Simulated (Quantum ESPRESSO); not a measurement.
# AlNi3: valence-band photoemission

Aim: the valence spectrum of AlNi3 from He I to hard X-rays, and which orbitals make each feature.

Method: DFT, PBE, plane waves, ultrasoft GBRV pseudopotentials, scalar-relativistic, in the first sound run; inputs show where later runs differ, in Quantum ESPRESSO 7.5.

### 1. Set-up

It takes space group Pm-3m (No. 221, cubic). Conventional cell: a = 3.523 Å, b = 3.523 Å, c = 3.523 Å, α = 90.00°, β = 90.00°, γ = 90.00°. Nearest to Ni lie 8 Ni at 2.49 Å and 4 Al at 2.49 Å. Al has 12 Ni at 2.49 Å nearest. Farther neighbours are not listed.

### 2. The base run: self-consistent run

First the self-consistent run; potential, DOS and bands follow from it in later steps.

scf.in reads:

```
&control
  calculation = 'scf'
  prefix = 'pes'
  outdir = './tmp'
  pseudo_dir = './pp'
  tprnfor = .true.
  tstress = .true.
/
&system
  ibrav = 0
  nat = 4
  ntyp = 2
  ecutwfc = 40.0
  ecutrho = 200.0
  occupations = 'smearing'
  nbnd = 42
  smearing = 'fd'
  degauss = 0.00367
  nspin = 2
  starting_magnetization(1) = 0.056
/
&electrons
  conv_thr = 2.4e-08
  mixing_beta = 0.3
  electron_maxstep = 120
/
ATOMIC_SPECIES
Ni 58.6934 ni_pbe_v1.4.uspp.F.UPF
Al 26.9815 al_pbe_v1.uspp.F.UPF
CELL_PARAMETERS angstrom
 3.523054727 0.000000000 0.000000000
 0.000000000 3.523054727 0.000000000
 0.000000000 0.000000000 3.523054727
ATOMIC_POSITIONS crystal
Ni 0.500000000 0.500000000 0.000000000
Ni 0.500000000 0.000000000 0.500000000
Ni 0.000000000 0.500000000 0.500000000
Al 0.000000000 0.000000000 0.000000000
K_POINTS automatic
10 10 10 0 0 0
```

The run is started by

```bash
OMP_NUM_THREADS=1 mpirun -n 4 pw.x -nk 4 -in scf.in > scf.out
```

What it wrote:

```text
Program PWSCF v.7.5 starts

     This program is part of the open-source Quantum ESPRESSO suite
     for quantum simulation of materials; please cite
         "P. Giannozzi et al., J. Phys.:Condens. Matter 21 395502 (2009);
         "P. Giannozzi et al., J. Phys.:Condens. Matter 29 465901 (2017);
         "P. Giannozzi et al., J. Chem. Phys. 152 154105 (2020);
          URL
     in publications or presentations arising from this work. More details at

     Parallel version (MPI & OpenMP), running on       4 processor cores
     Number of MPI processes:                 4
     Threads/MPI process:                     1

     MPI processes distributed on     1 nodes
     13370 MiB available memory on the printing compute node when the environment starts

     Current dimensions of program PWSCF are:
     Max number of different atomic species (ntypx) = 10
     Max number of k-points (npk) =  40000
     Max angular momentum in pseudopotentials (lmaxx) =  4
     Message from routine setup:
     using ibrav=0 with symmetry is DISCOURAGED, use correct ibrav instead

     K-points division:     npool     =       4
     Subspace diagonalization in iterative solution of the eigenvalue problem:
     a serial algorithm will be used

     G-vector sticks info
     --------------------
     sticks:   dense  smooth     PW     G-vecs:    dense   smooth      PW
     Sum         697     561    177                13997    10059    1839

     Using Slab Decomposition

     bravais-lattice index     =            0
     lattice parameter (alat)  =       6.6576  a.u.
     unit-cell volume          =     295.0902 (a.u.)^3
     number of atoms/cell      =            4
     number of atomic types    =            2
     number of electrons       =        57.00
     number of Kohn-Sham states=           42
     kinetic-energy cutoff     =      40.0000  Ry
     charge density cutoff     =     200.0000  Ry
     scf convergence threshold =      2.4E-08
     mixing beta               =       0.3000
     number of iterations used =            8  plain     mixing
     Exchange-correlation= SLA  PW   PBE  PBE
                           (   1   4   3   4   0   0   0)

     celldm(1)=   6.657609  celldm(2)=   0.000000  celldm(3)=   0.000000
     celldm(4)=   0.000000  celldm(5)=   0.000000  celldm(6)=   0.000000

     crystal axes: (cart. coord. in units of alat)
               a(1) = (   1.000000   0.000000   0.000000 )
               a(2) = (   0.000000   1.000000   0.000000 )
               a(3) = (   0.000000   0.000000   1.000000 )

     reciprocal axes: (cart. coord. in units 2 pi/alat)
               b(1) = (  1.000000  0.000000  0.000000 )
               b(2) = (  0.000000  1.000000  0.000000 )
               b(3) = (  0.000000  0.000000  1.000000 )

     PseudoPot. # 1 for Ni read from file:
     ./pp/ni_pbe_v1.4.uspp.F.UPF
     Pseudo is Ultrasoft + core correction, Zval = 18.0
     Generated by new atomic code, or converted to UPF format
     Using radial grid of  865 points,  6 beta functions with:
                l(1) =   0
                l(2) =   0
                l(3) =   1
                l(4) =   1
                l(5) =   2
                l(6) =   2
     Q(r) pseudized with 10 coefficients,  rinner =    0.980   0.980   0.980
                                                       0.980   0.980

     PseudoPot. # 2 for Al read from file:
     ./pp/al_pbe_v1.uspp.F.UPF
     Pseudo is Ultrasoft + core correction, Zval =  3.0
     Generated by new atomic code, or converted to UPF format
     Using radial grid of  893 points,  3 beta functions with:
                l(1) =   0
                l(2) =   1
                l(3) =   2
     Q(r) pseudized with  8 coefficients,  rinner =    0.900   0.900   0.900
                                                       0.900   0.900

     atomic species   valence    mass     pseudopotential
     Ni               18.00    58.69340     Ni( 1.00)
     Al                3.00    26.98150     Al( 1.00)

     Starting magnetic structure
     atomic species   magnetization
     Ni              0.056
     Al              0.000

     48 Sym. Ops., with inversion, found

   Cartesian axes

     site n.     atom                  positions (alat units)
         1        Ni     tau(   1) = (   0.5000000   0.5000000   0.0000000  )
         2        Ni     tau(   2) = (   0.5000000   0.0000000   0.5000000  )
         3        Ni     tau(   3) = (   0.0000000   0.5000000   0.5000000  )
         4        Al     tau(   4) = (   0.0000000   0.0000000   0.0000000  )

     number of k points=    56  Fermi-Dirac smearing, width (Ry)=  0.0037
                       cart. coord. in units 2pi/alat
        k(    1) = (   0.0000000   0.0000000   0.0000000), wk =   0.0010000
        k(    2) = (   0.0000000   0.0000000   0.1000000), wk =   0.0060000
        k(    3) = (   0.0000000   0.0000000   0.2000000), wk =   0.0060000
        k(    4) = (   0.0000000   0.0000000   0.3000000), wk =   0.0060000
        k(    5) = (   0.0000000   0.0000000   0.4000000), wk =   0.0060000
        k(    6) = (   0.0000000   0.0000000  -0.5000000), wk =   0.0030000
        k(    7) = (   0.0000000   0.1000000   0.1000000), wk =   0.0120000
        k(    8) = (   0.0000000   0.1000000   0.2000000), wk =   0.0240000
        k(    9) = (   0.0000000   0.1000000   0.3000000), wk =   0.0240000
        k(   10) = (   0.0000000   0.1000000   0.4000000), wk =   0.0240000
        k(   11) = (   0.0000000   0.1000000  -0.5000000), wk =   0.0120000
        k(   12) = (   0.0000000   0.2000000   0.2000000), wk =   0.0120000
        k(   13) = (   0.0000000   0.2000000   0.3000000), wk =   0.0240000
        k(   14) = (   0.0000000   0.2000000   0.4000000), wk =   0.0240000
        k(   15) = (   0.0000000   0.2000000  -0.5000000), wk =   0.0120000
        k(   16) = (   0.0000000   0.3000000   0.3000000), wk =   0.0120000
[...]
k(   49) = (   0.3000000   0.3000000  -0.5000000), wk =   0.0120000
        k(   50) = (   0.3000000   0.4000000   0.4000000), wk =   0.0240000
        k(   51) = (   0.3000000   0.4000000  -0.5000000), wk =   0.0240000
        k(   52) = (   0.3000000  -0.5000000  -0.5000000), wk =   0.0060000
        k(   53) = (   0.4000000   0.4000000   0.4000000), wk =   0.0080000
        k(   54) = (   0.4000000   0.4000000  -0.5000000), wk =   0.0120000
        k(   55) = (   0.4000000  -0.5000000  -0.5000000), wk =   0.0060000
        k(   56) = (  -0.5000000  -0.5000000  -0.5000000), wk =   0.0010000

[...]
total cpu time spent up to now is        7.1 secs

     total energy              =   -1034.77568927 Ry
     estimated scf accuracy    <      22.79463880 Ry

     total magnetization       =     0.07 Bohr mag/cell
     absolute magnetization    =     0.16 Bohr mag/cell

     iteration #  3     ecut=    40.00 Ry     beta= 0.30
     Davidson diagonalization with overlap
     ethr =  1.00E-02,  avg # of iterations =  2.0

     total cpu time spent up to now is        8.9 secs

     total energy              =   -1036.95990893 Ry
     estimated scf accuracy    <       1.18363998 Ry

     total magnetization       =     0.57 Bohr mag/cell
     absolute magnetization    =     0.75 Bohr mag/cell

     iteration #  4     ecut=    40.00 Ry     beta= 0.30
     Davidson diagonalization with overlap
     ethr =  2.08E-03,  avg # of iterations =  1.1

     total cpu time spent up to now is       10.5 secs

     total energy              =   -1036.69790189 Ry
     estimated scf accuracy    <       0.84350954 Ry

     total magnetization       =     0.64 Bohr mag/cell
     absolute magnetization    =     0.84 Bohr mag/cell

     iteration #  5     ecut=    40.00 Ry     beta= 0.30
     Davidson diagonalization with overlap
     ethr =  1.48E-03,  avg # of iterations =  2.2

     total cpu time spent up to now is       12.4 secs

     total energy              =   -1036.47687627 Ry
     estimated scf accuracy    <       1.14457970 Ry

     total magnetization       =     0.35 Bohr mag/cell
     absolute magnetization    =     0.61 Bohr mag/cell

     iteration #  6     ecut=    40.00 Ry     beta= 0.30
     Davidson diagonalization with overlap
     ethr =  1.48E-03,  avg # of iterations =  1.9

     total cpu time spent up to now is       14.1 secs

     total energy              =   -1036.66869525 Ry
     estimated scf accuracy    <       0.04028288 Ry

     total magnetization       =     0.84 Bohr mag/cell
     absolute magnetization    =     1.06 Bohr mag/cell

     iteration #  7     ecut=    40.00 Ry     beta= 0.30
     Davidson diagonalization with overlap
     ethr =  7.07E-05,  avg # of iterations =  2.9

     total cpu time spent up to now is       15.9 secs

     total energy              =   -1036.64920325 Ry
     estimated scf accuracy    <       0.06790509 Ry

     total magnetization       =     0.80 Bohr mag/cell
     absolute magnetization    =     1.01 Bohr mag/cell

     iteration #  8     ecut=    40.00 Ry     beta= 0.30
     Davidson diagonalization with overlap
     ethr =  7.07E-05,  avg # of iterations =  2.1

     total cpu time spent up to now is       17.7 secs

     total energy              =   -1036.66072106 Ry
     estimated scf accuracy    <       0.00416307 Ry

     total magnetization       =     0.70 Bohr mag/cell
     absolute magnetization    =     0.90 Bohr mag/cell

     iteration #  9     ecut=    40.00 Ry     beta= 0.30
     Davidson diagonalization with overlap
     ethr =  7.30E-06,  avg # of iterations =  1.5

     total cpu time spent up to now is       19.4 secs

     total energy              =   -1036.66085843 Ry
     estimated scf accuracy    <       0.00049518 Ry

     total magnetization       =     0.71 Bohr mag/cell
     absolute magnetization    =     0.91 Bohr mag/cell

     iteration # 10     ecut=    40.00 Ry     beta= 0.30
     Davidson diagonalization with overlap
     ethr =  8.69E-07,  avg # of iterations =  2.3

     total cpu time spent up to now is       21.2 secs

     total energy              =   -1036.66091610 Ry
     estimated scf accuracy    <       0.00002368 Ry

     total magnetization       =     0.70 Bohr mag/cell
     absolute magnetization    =     0.89 Bohr mag/cell

     iteration # 11     ecut=    40.00 Ry     beta= 0.30
     Davidson diagonalization with overlap
     ethr =  4.15E-08,  avg # of iterations =  2.0

     total cpu time spent up to now is       23.1 secs

     total energy              =   -1036.66089860 Ry
     estimated scf accuracy    <       0.00009541 Ry

     total magnetization       =     0.70 Bohr mag/cell
     absolute magnetization    =     0.89 Bohr mag/cell

     iteration # 12     ecut=    40.00 Ry     beta= 0.30
     Davidson diagonalization with overlap
     ethr =  4.15E-08,  avg # of iterations =  2.1

     total cpu time spent up to now is       25.0 secs

     total energy              =   -1036.66091133 Ry
     estimated scf accuracy    <       0.00000176 Ry

     total magnetization       =     0.70 Bohr mag/cell
     absolute magnetization    =     0.88 Bohr mag/cell

     iteration # 13     ecut=    40.00 Ry     beta= 0.30
     Davidson diagonalization with overlap
     ethr =  3.08E-09,  avg # of iterations =  1.1

     total cpu time spent up to now is       26.6 secs

     total energy              =   -1036.66091171 Ry
     estimated scf accuracy    <       0.00000123 Ry

     total magnetization       =     0.70 Bohr mag/cell
     absolute magnetization    =     0.88 Bohr mag/cell

     iteration # 14     ecut=    40.00 Ry     beta= 0.30
     Davidson diagonalization with overlap
     ethr =  2.16E-09,  avg # of iterations =  1.8

     total cpu time spent up to now is       28.3 secs

     total energy              =   -1036.66091229 Ry
     estimated scf accuracy    <       0.00000029 Ry

     total magnetization       =     0.69 Bohr mag/cell
     absolute magnetization    =     0.87 Bohr mag/cell

     iteration # 15     ecut=    40.00 Ry     beta= 0.30
     Davidson diagonalization with overlap
     ethr =  5.08E-10,  avg # of iterations =  1.7

     Magnetic moment per site  (integrated on atomic sphere of radius R)
     atom   1 (R=0.292)  charge= 16.7982  magn=  0.2560
     atom   2 (R=0.292)  charge= 16.7982  magn=  0.2560
     atom   3 (R=0.292)  charge= 16.7982  magn=  0.2560
     atom   4 (R=0.292)  charge=  1.2925  magn= -0.0168

     total cpu time spent up to now is       30.2 secs

     End of self-consistent calculation

     Number of k-points >= 100: set verbosity='high' to print the bands.

     the Fermi energy is    16.2312 ev

!    total energy              =   -1036.66091256 Ry
     estimated scf accuracy    <          5.5E-09 Ry
     smearing contrib. (-TS)   =      -0.00211020 Ry
     internal energy E=F+TS    =   -1036.65880236 Ry

     The total energy is F=E-TS. E is the sum of the following terms:
     one-electron contribution =    -686.73694886 Ry
     hartree contribution      =     377.84210619 Ry
     xc contribution           =    -111.24413481 Ry
     ewald contribution        =    -616.51982487 Ry

     total magnetization       =     0.69 Bohr mag/cell
     absolute magnetization    =     0.87 Bohr mag/cell

     convergence has been achieved in  15 iterations

     Forces acting on atoms (cartesian axes, Ry/au):

     atom    1 type  1   force =     0.00000000    0.00000000    0.00000000
     atom    2 type  1   force =     0.00000000    0.00000000    0.00000000
     atom    3 type  1   force =     0.00000000    0.00000000    0.00000000
     atom    4 type  2   force =     0.00000000    0.00000000    0.00000000

     Total force =     0.000000     Total SCF correction =     0.000000

     Computing stress (Cartesian axis) and pressure

          total   stress  (Ry/bohr**3)                   (kbar)     P=       22.19
   0.00015085   0.00000000   0.00000000           22.19        0.00        0.00
   0.00000000   0.00015085   0.00000000            0.00       22.19        0.00
   0.00000000   0.00000000   0.00015085            0.00        0.00       22.19

     XML data file, charge density, pseudopotentials, collected wavefunctions

     Called by init_run:

     Called by electrons:

     Called by c_bands:

     Called by *egterg:

     Called by h_psi:
                                        0.00s GPU  (    1365 calls)

     General routines

     Parallel routines

=------------------------------------------------------------------------------=
   JOB DONE.
=------------------------------------------------------------------------------=
```

Elapsed: 32 s, on 4 MPI ranks of Arm Neoverse V2, shared host.

Numbers from this step:

```
free energy            : -14104.4902 eV
Fermi energy           : 16.23 eV
pressure               : 2.219 GPa
absolute magnetization : 0.87 μB
magnetization          : 0.69 μB
site moments           : 0.256, 0.256, 0.256, -0.0168 μB
```

The cell carries a net spin moment of 0.69 μB and an absolute one of 0.87 μB.

[end of part 1 of 20]

[Logs are printed without paths, hosts, clocks, repeated set-up lines and the standing remarks that a program may print on its own settings, such as how far it seeks lower states.]

[Hosts, paths, dates, database ids (printed as entryN), source tags and the programs' standing remarks are cut or masked in the printed files.]

[Maps of the electrostatic potential energy from the unnamed code leave out the sawtooth potential of an applied field or a dipole correction, so their vacuum need not be flat; work functions include it.]

[Peak lists hold at most the 14 tallest peaks of each spectrum; further lines can be left out.]
